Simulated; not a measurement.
Consider CaO (model cell, started as wurtzite), space group P6_3/mmc.

The structure is hexagonal, space group P6_3/mmc (No. 194). The conventional cell has a = 3.956 Å, b = 3.956 Å, c = 4.743 Å, α = 90.00°, β = 90.00°, γ = 120.00°. Ca has 5 O at 2.28 to 2.37 Å nearest. O has 5 Ca at 2.28 to 2.37 Å nearest. Farther neighbours and most contacts between anions are not listed.

```xyz
4
Lattice="3.9557 0.0000 0.0000 -1.9779 3.4258 0.0000 0.0000 0.0000 4.7429" Properties=species:S:1:pos:R:3 pbc="T T T"
Ca    0.0000    2.2838   -0.2964
Ca    1.9779    1.1419    2.0750
O     0.0000    2.2838    2.0750
O     1.9779    1.1419    4.4465
```

Level of theory: DFT PBEsol, scalar-relativistic, plane waves, PAW; PAW set soft_1. Settings: cutoff 420 eV, 9×9×6 k-mesh, fixed occupations, PAW set soft 1. The relaxed cell left the space group of the starting entry, even within 0.1 Å, so it may not be the phase that the entry, or a measurement on it, describes. The PAW files were made for PBE and serve the other functionals too. The starting cell was built on a prototype and not taken from a measurement, so the phase need not exist.

Activity x (w_L - w)^4 (n + 1)/w, 532 nm, 300 K; modes without the macroscopic field alone.

Question: What does the calculation give for the Raman spectrum?

4 atoms give 9 optical modes at Γ; symmetry groups them and decides which can show, and 1 distinct line is stronger than 1 % of the strongest. The crystal has an inversion centre, so only even (g) modes are Raman active. The strongest Raman line lies at 372 cm⁻¹ (E2g).

Lines of the Raman spectrum (strongest = 100):

| position (cm⁻¹) | label | relative intensity |
| --- | --- | --- |
| 201 | E2g | 0.3 |
| 276 | A2u | 0.0 |
| 298 | B1g | 0.0 |
| 365 | B1g | 0.0 |
| 372 | E2g | 100 |
| 379 | E1u | 0.0 |

Measured cost: 4 min on 4 threads of Arm Neoverse V1, shared host (DFPT phonons and Raman tensors, PBEsol, CaO, 4 atoms, k-mesh 9×9×6, cutoff 420 eV).

[Logs are printed without paths, hosts, clocks, repeated set-up lines and the standing remarks that a program may print on its own settings, such as how far it seeks lower states.]

[Hosts, paths, dates, database ids (printed as entryN), source tags and the programs' standing remarks are cut or masked in the printed files.]
